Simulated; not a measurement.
**Electron–phonon scattering in HfB2 (P6/mmm)**

Question: is the lattice of HfB2 (P6/mmm) stable, and if so, what are its coupling constant and resistivity?

Method: DFT PBE, scalar-relativistic, plane waves, PAW.

## Step 1: Set-up

Symmetry: P6/mmm, No. 191, hexagonal system. The conventional cell has a = 3.140 Å, b = 3.140 Å, c = 3.480 Å, α = 90.00°, β = 90.00°, γ = 120.00°. Hf has 12 B at 2.51 Å nearest. B has 3 B at 1.81 Å and 6 Hf at 2.51 Å nearest. Farther neighbours are not listed.

Coordinates:

```cif
data_structure
_symmetry_space_group_name_H-M 'P6/mmm'
_symmetry_Int_Tables_number 191
_cell_length_a 3.1400
_cell_length_b 3.1400
_cell_length_c 3.4800
_cell_angle_alpha 90.000
_cell_angle_beta 90.000
_cell_angle_gamma 120.000
_cell_volume 29.71
loop_
_atom_site_label
_atom_site_type_symbol
_atom_site_symmetry_multiplicity
_atom_site_Wyckoff_symbol
_atom_site_fract_x
_atom_site_fract_y
_atom_site_fract_z
_atom_site_occupancy
Hf1 Hf 1 a 0.00000 0.00000 0.00000 1
B1 B 2 d 0.33333 0.66667 0.50000 1
```

## Step 2: Relaxing cell and atoms

The structure is brought to rest under this functional.

The input, input.yaml:

```yaml
crystal:
  lattice:
    - [3.14, 0.0, 0.0]
    - [-1.57, 2.7193197679, 0.0]
    - [0.0, 0.0, 3.48]
  atoms:
    - { symbol: Hf, position: [0.0, 0.0, 0.0] }
    - { symbol: B, position: [0.3333333333, 0.6666666667, 0.5] }
    - { symbol: B, position: [0.6666666667, 0.3333333333, 0.5] }
kpoints:
  mp_grid: { grid: [12, 12, 8] }
hamiltonian:
  xc: pbe
scf:
  occupations: { method: gaussian, width: 0.1 }
output:
  forces: true
  stress: true
  eigenvalues: true
relax:
  adjacent_minimum: "off"
  f_tol: 0.005
  max_steps: 80
  cell: { stress_tol: 0.05 }
```

Run with:

```console
$ dft run input.yaml --threads 4 --pin off --max-ram 10240MiB --backend cpu --events-out ev --progress --plain --runs-dir out
```

Numbers of over 12 decimals in the logs are rounded to 6 here.

What it wrote:

```text
Engine: dft, aarch64-unknown-linux-gnu
Pseudopotentials: kind: paw
Pseudopotential: Hf, paw, valence charge 26, recommended cutoff 420 eV (normal), Hf.paw
Pseudopotential: B, paw, valence charge 3, recommended cutoff 420 eV (normal), B.paw
Functional definition: PBE
  parameter kappa = 0.804
  parameter beta = 0.066725
  exchange = pbe_x(kappa = kappa, mu = beta*pi^2/3)
  correlation = pbe_c(beta = beta)
Crystal: 3 atoms, lattice volume = 29.715 Å³
Basis set: ecut = 420 eV, 563 PW (Γ), exchange–correlation on 48×48×48 points (8 copies of the dense FFT grid, shifted against one another)
Bands: 20, of which v1, the nominal top of the filled ones, is band 16 counted from 1 (15 counted from 0)
Symmetry: 24 space group operations
Space group: P6/mmm (ITA 191), of the structure as read, at distance tolerance 3.1e-5 Å
k-points: 95 of 1152
Non-local potential: Hf, projectors of the file, l = 0: 3, l = 1: 2, l = 2: 2, l = 3: 3
Non-local potential: B, projectors of the file, l = 0: 2, l = 1: 2, l = 2: 1
PAW form: soft (Blöchl's): semilocal exchange-correlation on the pseudo side does not see the compensation charge
PAW one-centre angular grid: Hf, 590 points (default); XC on 64 Gauss nodes
PAW one-centre angular grid: B, 110 points (default); XC on 64 Gauss nodes
Initial density: superposition of atomic densities (neutral atoms: chi_scale 0, normalization atom), corrected by the library's trained network
Initial wavefunctions: pseudopotential atomic-orbital guess
Functional: x = pbe(κ = 0.804, μ = 0.219515), c = pbe(β = 0.066725)
SCF iter   1: F=—  HF=-16036.219064 eV  |F-HF|=—  |Δ(HF+E_count)|=         —  Δρ=1.65e-3  dr2=1.07e-3  ethr=1.77e-3  ⟨swp⟩=3.9  Hψ=7324  notcnv=0
preconditioner: auto → none  [insulator: Δε(μ)=0.155 eV  Ē_g=17.456 eV  σ=0.100 eV  W_gap=0.53  n_scr=8 (ndim 8)  ℏωp=37.3 eV  f_vac=0.000  D(μ)=0.14/eV (n_scr^D=0)  ε∞_Penn≈5.6]
SCF iter   2: F=—  HF=-16036.218718 eV  |F-HF|=—  |Δ(HF+E_count)|=   3.46e-4  Δρ=5.40e-4  dr2=5.79e-5  ethr=3.34e-6  ⟨swp⟩=2.7  Hψ=4120  notcnv=0
SCF iter   3: F=—  HF=-16036.218714 eV  |F-HF|=—  |Δ(HF+E_count)|=   3.66e-6  Δρ=2.72e-4  dr2=8.02e-6  ethr=1.81e-7  ⟨swp⟩=2.0  Hψ=2683  notcnv=0
SCF iter   4: F=—  HF=-16036.218713 eV  |F-HF|=—  |Δ(HF+E_count)|=   1.49e-6  Δρ=1.20e-4  dr2=1.88e-6  ethr=2.51e-8  ⟨swp⟩=2.0  Hψ=3160  notcnv=0
SCF iter   5: F=—  HF=-16036.218712 eV  |F-HF|=—  |Δ(HF+E_count)|=   9.09e-7  Δρ=4.10e-5  dr2=1.24e-7  ethr=5.89e-9  ⟨swp⟩=2.1  Hψ=3436  notcnv=0
SCF iter   6: F=-16036.218712 eV  HF=-16036.218712 eV  |F-HF|=3.36e-9  |Δ(HF+E_count)|=   6.57e-8  Δρ=6.69e-6  dr2=3.51e-9  ethr=3.13e-10  ⟨swp⟩=4.3  Hψ=7052  notcnv=0
SCF 1 converged in 6 iterations: F = -16036.218712 eV  dr2 = 3.51e-9
  greatest PAW one-centre occupation: 0.998 electrons in one spin orbital (limit 2), on the Hf atom at site 0 (counted from 0), in its partial waves of l = 0
relax step   1: F+E_penalty+E_count = -16036.21871183 eV  Δ(F+E_penalty+E_count) = +0.000e0 eV  max|allowed force component| = 1.480e-16 eV/Å  Δτ_max = 0.0000 Å  P = +1.328 GPa  Ω = 29.715 Å³  (6 SCF iters, dr2 threshold 1.00e-7 eV, accepted)
Crystal: 3 atoms, lattice volume = 29.939 Å³
Initial density: handed on by an earlier stage of this run
Initial wavefunctions: those handed on with the density
iter 1 solved again at ethr=8.95e-7 eV; its pass at ethr=3.10e-3 eV (dr2=2.86e-4 eV) is discarded
SCF iter   1: F=—  HF=-16036.218985 eV  |F-HF|=—  |Δ(HF+E_count)|=         —  Δρ=7.78e-4  dr2=3.06e-4  ethr=8.95e-7  ⟨swp⟩=2.0  Hψ=10313  notcnv=0
preconditioner: auto → none  [insulator: Δε(μ)=0.167 eV  Ē_g=17.449 eV  σ=0.100 eV  W_gap=0.55  n_scr=8 (ndim 8)  ℏωp=37.2 eV  f_vac=0.000  D(μ)=0.14/eV (n_scr^D=0)  ε∞_Penn≈5.5]
SCF iter   2: F=—  HF=-16036.218911 eV  |F-HF|=—  |Δ(HF+E_count)|=   7.40e-5  Δρ=3.27e-4  dr2=5.57e-5  ethr=8.95e-7  ⟨swp⟩=2.0  Hψ=3265  notcnv=0
SCF iter   3: F=—  HF=-16036.218910 eV  |F-HF|=—  |Δ(HF+E_count)|=   1.28e-6  Δρ=1.28e-4  dr2=2.11e-6  ethr=1.74e-7  ⟨swp⟩=2.0  Hψ=3046  notcnv=0
SCF iter   4: F=—  HF=-16036.218911 eV  |F-HF|=—  |Δ(HF+E_count)|=   7.63e-7  Δρ=4.05e-5  dr2=2.70e-7  ethr=9.37e-10  ⟨swp⟩=5.4  Hψ=8904  notcnv=0
SCF iter   5: F=-16036.218911 eV  HF=-16036.218911 eV  |F-HF|=3.81e-9  |Δ(HF+E_count)|=   6.88e-8  Δρ=8.34e-6  dr2=5.72e-9  ethr=8.43e-10  ⟨swp⟩=4.1  Hψ=6633  notcnv=0
SCF 2 converged in 5 iterations: F = -16036.218911 eV  dr2 = 5.72e-9
relax step   2: F+E_penalty+E_count = -16036.21891073 eV  Δ(F+E_penalty+E_count) = -1.989e-4 eV  max|allowed force component| = 3.084e-16 eV/Å  Δτ_max = 0.0000 Å  P = -0.487 GPa  Ω = 29.939 Å³  energy of the carried Pulay correction = -2.577e-4 eV  (5 SCF iters, dr2 threshold 3.00e-7 eV, accepted)
Crystal: 3 atoms, lattice volume = 29.885 Å³
iter 1 solved again at ethr=6.37e-8 eV; its pass at ethr=3.10e-3 eV (dr2=2.04e-5 eV) is discarded
SCF iter   1: F=—  HF=-16036.219177 eV  |F-HF|=—  |Δ(HF+E_count)|=         —  Δρ=3.16e-4  dr2=2.56e-5  ethr=6.37e-8  ⟨swp⟩=2.4  Hψ=10243  notcnv=0
preconditioner: auto → none  [insulator: Δε(μ)=0.161 eV  Ē_g=17.445 eV  σ=0.100 eV  W_gap=0.54  n_scr=8 (ndim 8)  ℏωp=37.2 eV  f_vac=0.000  D(μ)=0.14/eV (n_scr^D=0)  ε∞_Penn≈5.5]
SCF iter   2: F=—  HF=-16036.219187 eV  |F-HF|=—  |Δ(HF+E_count)|=   9.58e-6  Δρ=1.32e-4  dr2=3.21e-6  ethr=6.37e-8  ⟨swp⟩=2.0  Hψ=3296  notcnv=0
SCF iter   3: F=—  HF=-16036.219186 eV  |F-HF|=—  |Δ(HF+E_count)|=   4.52e-7  Δρ=5.30e-5  dr2=9.47e-7  ethr=1.00e-8  ⟨swp⟩=2.0  Hψ=3042  notcnv=0
SCF iter   4: F=-16036.219186 eV  HF=-16036.219186 eV  |F-HF|=2.76e-9  |Δ(HF+E_count)|=   3.33e-7  Δρ=1.74e-5  dr2=3.22e-8  ethr=9.37e-10  ⟨swp⟩=5.3  Hψ=8761  notcnv=0
SCF 3 converged in 4 iterations: F = -16036.219186 eV  dr2 = 3.22e-8
relax step   3: F+E_penalty+E_count = -16036.21918608 eV  Δ(F+E_penalty+E_count) = -2.754e-4 eV  max|allowed force component| = 1.665e-16 eV/Å  Δτ_max = 0.0000 Å  P = -0.104 GPa  Ω = 29.885 Å³  energy of the carried Pulay correction = -2.014e-4 eV  (4 SCF iters, dr2 threshold 3.00e-7 eV, accepted)
[...]
relax step   4: F+E_penalty+E_count = -16036.21921672 eV  Δ(F+E_penalty+E_count) = -3.064e-5 eV  max|allowed force component| = 2.899e-16 eV/Å  Δτ_max = 0.0000 Å  P = +0.001 GPa  Ω = 29.874 Å³  energy of the carried Pulay correction = -1.866e-4 eV  (3 SCF iters, dr2 threshold 9.64e-8 eV, accepted)
Initial wavefunctions: pseudopotential atomic-orbital guess (no wavefunctions were taken with the density)
iter 1 solved again at ethr=6.11e-9 eV; its pass at ethr=3.10e-3 eV (dr2=1.96e-6 eV) is discarded
SCF iter   1: F=—  HF=-16036.219393 eV  |F-HF|=—  |Δ(HF+E_count)|=         —  Δρ=2.10e-5  dr2=8.19e-8  ethr=6.11e-9  ⟨swp⟩=3.6  Hψ=13470  notcnv=0
preconditioner: auto → none  [insulator: Δε(μ)=0.163 eV  Ē_g=17.447 eV  σ=0.100 eV  W_gap=0.54  n_scr=8 (ndim 8)  ℏωp=37.2 eV  f_vac=0.000  D(μ)=0.14/eV (n_scr^D=0)  ε∞_Penn≈5.5]
SCF iter   2: F=—  HF=-16036.219410 eV  |F-HF|=—  |Δ(HF+E_count)|=   1.75e-5  Δρ=1.29e-5  dr2=4.06e-8  ethr=2.56e-10  ⟨swp⟩=2.0  Hψ=3421  notcnv=0
SCF iter   3: F=—  HF=-16036.219410 eV  |F-HF|=—  |Δ(HF+E_count)|=   6.97e-9  Δρ=5.60e-6  dr2=3.71e-9  ethr=1.27e-10  ⟨swp⟩=2.0  Hψ=3324  notcnv=0
SCF iter   4: F=—  HF=-16036.219410 eV  |F-HF|=—  |Δ(HF+E_count)|=   2.49e-9  Δρ=2.12e-6  dr2=3.92e-10  ethr=1.16e-11  ⟨swp⟩=2.0  Hψ=2543  notcnv=0
SCF iter   5: F=—  HF=-16036.219410 eV  |F-HF|=—  |Δ(HF+E_count)|=  3.84e-10  Δρ=5.36e-7  dr2=1.78e-11  ethr=1.00e-12  ⟨swp⟩=4.2  Hψ=10156  notcnv=0
SCF iter   6: F=-16036.219410 eV  HF=-16036.219410 eV  |F-HF|=0.00e0  |Δ(HF+E_count)|=  4.73e-11  Δρ=5.72e-8  dr2=2.17e-13  ethr=1.00e-12  ⟨swp⟩=5.0  Hψ=8031  notcnv=0
SCF 5 converged in 6 iterations: F = -16036.219410 eV  dr2 = 2.17e-13
relax step   5: F+E_penalty+E_count = -16036.21941010 eV  Δ(F+E_penalty+E_count) = -1.934e-4 eV  max|allowed force component| = 2.837e-16 eV/Å  Δτ_max = 0.0000 Å  P = +0.008 GPa  Ω = 29.874 Å³  stress off target by 8.78e-3 GPa  SCF on the basis re-selected at this cell (its energy is not comparable with the rows above)  (6 SCF iters)
basis re-selected at this cell: Δ(F+E_penalty+E_count) = -1.934e-4 eV, ΔP = +0.007 GPa vs the last step (what re-selecting the basis moved, of the pressure what is left beyond the Pulay correction that the steps carried, after the strain that the cell walked since its last selection, with what the two solves' SCF thresholds leave and, on support functions, any second-order correction that the steps lacked; it is no m [...]
SCF converged after 6 iterations
Free energy (F): -16036.219410 eV
Harris-Foulkes:  -16036.219410 eV  (|F-HF|=0.00e0)
Internal energy: -16036.218713 eV  (E = F + TS)
E sigma→0 (E₀):  -16036.219062 eV
Entropy (-TS):   -0.000697 eV (-0.232 meV/atom)
Fermi energy:    20.357884 eV
--- Per-component energies (eV) ---
  E_band       = 124.698963
  E_kinetic    = 525.442224
  E_local      = -5290.788883  (includes V_loc(G=0)·N_el)
  E_nonlocal   = -1221.884423
  E_hartree    = 2520.742971
  E_xc         = -366.857492
  E_vxc        = -346.097914  (∫ρ·V_xc dr)
  E_paw        = -7085.340010  (= ΣΔE_a)
  E_vpaw       = 1416.542033  (= ΣTr[D̂ρ^β])
  E_aug_tail   = -0.000007  (compensation charges beyond the density's cutoff)
  E_ewald      = -5117.533093
  E_smearing   = -0.000697  (= −TS)
  E_closure    = -0.000000  (closes the sum)
  Σ components = -16036.219410   (vs F -16036.219410, Δ=0.00e0)
--- Forces (eV/Å), atoms counted from 1 ---
  atom   1  Hf    -0.00000000    -0.00000000     0.00000000
  atom   2  B      0.00000000    -0.00000000    -0.00000000
  atom   3  B     -0.00000000     0.00000000     0.00000000
  max |Σ_I F_I| component: 5.55e-17 eV/Å
--- Stress (GPa, compression-positive) ---
        0.008781       0.000000      -0.000000
       -0.000000       0.008781      -0.000000
       -0.000000      -0.000000       0.007846
  P = ⅓ Tr σ = 0.0085 GPa (0.085 kbar)
--- Band table (eV; the first three rows and the last of 95) ---
  k-point 0: bands = [... 12 lower, 17.3931, 17.5100, 17.5100, 17.6448, 24.3775, 24.3775, 24.9902, 24.9902]
  k-point 1: bands = [... 12 lower, 15.9071, 17.6689, 17.6689, 19.0480, 23.0615, 23.0615, 24.4826, 24.4826]
  k-point 2: bands = [... 12 lower, 14.2724, 18.1276, 18.1276, 20.5342, 21.7841, 21.7841, 23.3108, 23.3108]
  k-point 94: bands = [... 12 lower, 11.3199, 14.9015, 17.2350, 17.2350, 24.7941, 25.7842, 27.2451, 27.2451]
--- Relaxed structure (4 steps of the walk, 4 accepted, 1 SCFs on fresh bases) ---
  F+E_penalty+E_count = -16036.21941010 eV   max|allowed force component| = 2.837e-16 eV/Å   (the final SCF, on the basis selected at the relaxed cell)
  cell:  # Å, volume = 29.8738 Å³
    - [3.144068, 0.0, 0.0]
    - [-1.572034, 2.722843, 0.0]
    - [0.0, 0.0, 3.489602]
  atoms:
    - { symbol: Hf, position: [0, 0, 0.0] }
    - { symbol: B, position: [0.333333, 0.666667, 0.5] }
    - { symbol: B, position: [0.666667, 0.333333, 0.5] }
```

Run time: 4.6 s. Hardware: 4 threads of Arm Neoverse V1, shared host; peak memory 0.38 GiB.

Step by step:

| step | energy less that of the first step (eV) | largest force component (eV/Å) | pressure (GPa) | volume (Å³) |
| --- | --- | --- | --- | --- |
| 1 | 0.0000 | 0.0000 | 1.33 | 29.71 |
| 2 | -0.0002 | 0.0000 | -0.49 | 29.94 |
| 3 | -0.0005 | 0.0000 | -0.10 | 29.88 |
| 4 | -0.0005 | 0.0000 | 0.00 | 29.87 |
| 5* | -0.0007 | 0.0000 | 0.01 | 29.87 |

Relaxation steps marked * repeat the geometry before them on a plane-wave basis chosen anew for their cell, so energy and pressure can jump there.

The run keeps the 24 symmetry operations that it works with, so distortions that break them were not tested.

| conventional cell, symmetrised | before | after | change |
| --- | --- | --- | --- |
| a (Å) | 3.140 | 3.144 | +0.1 % |
| b (Å) | 3.140 | 3.144 | +0.1 % |
| c (Å) | 3.480 | 3.490 | +0.3 % |
| volume (Å³/atom) | 9.90 | 9.96 | +0.5 % |

The relaxed structure:

```xyz
3
Lattice="3.1441 0.0000 0.0000 -1.5720 2.7228 0.0000 0.0000 0.0000 3.4896" Properties=species:S:1:pos:R:3 pbc="T T T"
Hf    0.0000    0.0000    0.0000
B     0.0000    1.8152    1.7448
B     1.5720    0.9076    1.7448
```

This step gave:

```
pressure          : 0.008470 GPa
volume per atom   : 9.958 Å³
metallic on mesh  : yes
gap on the k-mesh : 0 eV
```

The largest force is now zero by symmetry and the largest stress component 0.0088 GPa.

## Step 3: Relaxing tightly for phonons

No force is left; the cell is relaxed once more with another smearing and tight thresholds.

input.yaml, the sections that differ from step 2:

```yaml
crystal:
  lattice:
    - [3.1440680944, 0.0, 0.0]
    - [-1.5720340472, 2.722842841, 0.0]
    - [0.0, 0.0, 3.4896017966]
  atoms:
    - { symbol: Hf, position: [0.0, 0.0, 0.0] }
    - { symbol: B, position: [0.3333333333, 0.6666666667, 0.5] }
    - { symbol: B, position: [0.6666666667, 0.3333333333, 0.5] }
scf:
  occupations: { method: methfessel_paxton, width: 0.2 }
relax:
  adjacent_minimum: "off"
  f_tol: 0.001
  max_steps: 60
  cell: { stress_tol: 0.01 }
# kpoints, hamiltonian, output: as in step 2
```

What it wrote:

```text
[the first part of the log is left out]
  E_vxc        = -346.096698  (∫ρ·V_xc dr)
  E_paw        = -7085.339032  (= ΣΔE_a)
  E_vpaw       = 1416.544104  (= ΣTr[D̂ρ^β])
  E_aug_tail   = -0.000007  (compensation charges beyond the density's cutoff)
  E_ewald      = -5117.457322
  E_smearing   = 0.000559  (= −TS)
  E_closure    = -0.000000  (closes the sum)
  Σ components = -16036.218866   (vs F -16036.218866, Δ=0.00e0)
[...]
--- Stress (GPa, compression-positive) ---
       -0.001457       0.000000       0.000000
       -0.000000      -0.001457       0.000000
        0.000000       0.000000      -0.000415
  P = ⅓ Tr σ = -0.0011 GPa (-0.011 kbar)
--- Band table (eV; the first three rows and the last of 95) ---
[...]
--- Relaxed structure (3 steps of the walk, 3 accepted, 1 SCFs on fresh bases) ---
[...]
cell:  # Å, volume = 29.8747 Å³
    - [3.144003, 0.0, 0.0]
    - [-1.572002, 2.722787, 0.0]
    - [0.0, 0.0, 3.489855]
  atoms:
    - { symbol: Hf, position: [0, 0, 0.0] }
    - { symbol: B, position: [0.333333, 0.666667, 0.5] }
    - { symbol: B, position: [0.666667, 0.333333, 0.5] }
```

Run time: 3.5 s. Hardware: 4 threads; peak memory 0.38 GiB; 12 s of CPU time.

Little changed from the start: no atom moved by 0.005 Å and no cell edge by 0.1 %.

This step gave:

- pressure: -0.001110 GPa

The largest force is now zero by symmetry and the largest stress component 0.0015 GPa, small enough for phonons.

(Continued in part 2 of 4.)

[Logs are printed without paths, hosts, clocks, repeated set-up lines and the standing remarks that a program may print on its own settings, such as how far it seeks lower states.]

[Hosts, paths, dates, database ids (printed as entryN), source tags and the programs' standing remarks are cut or masked in the printed files.]
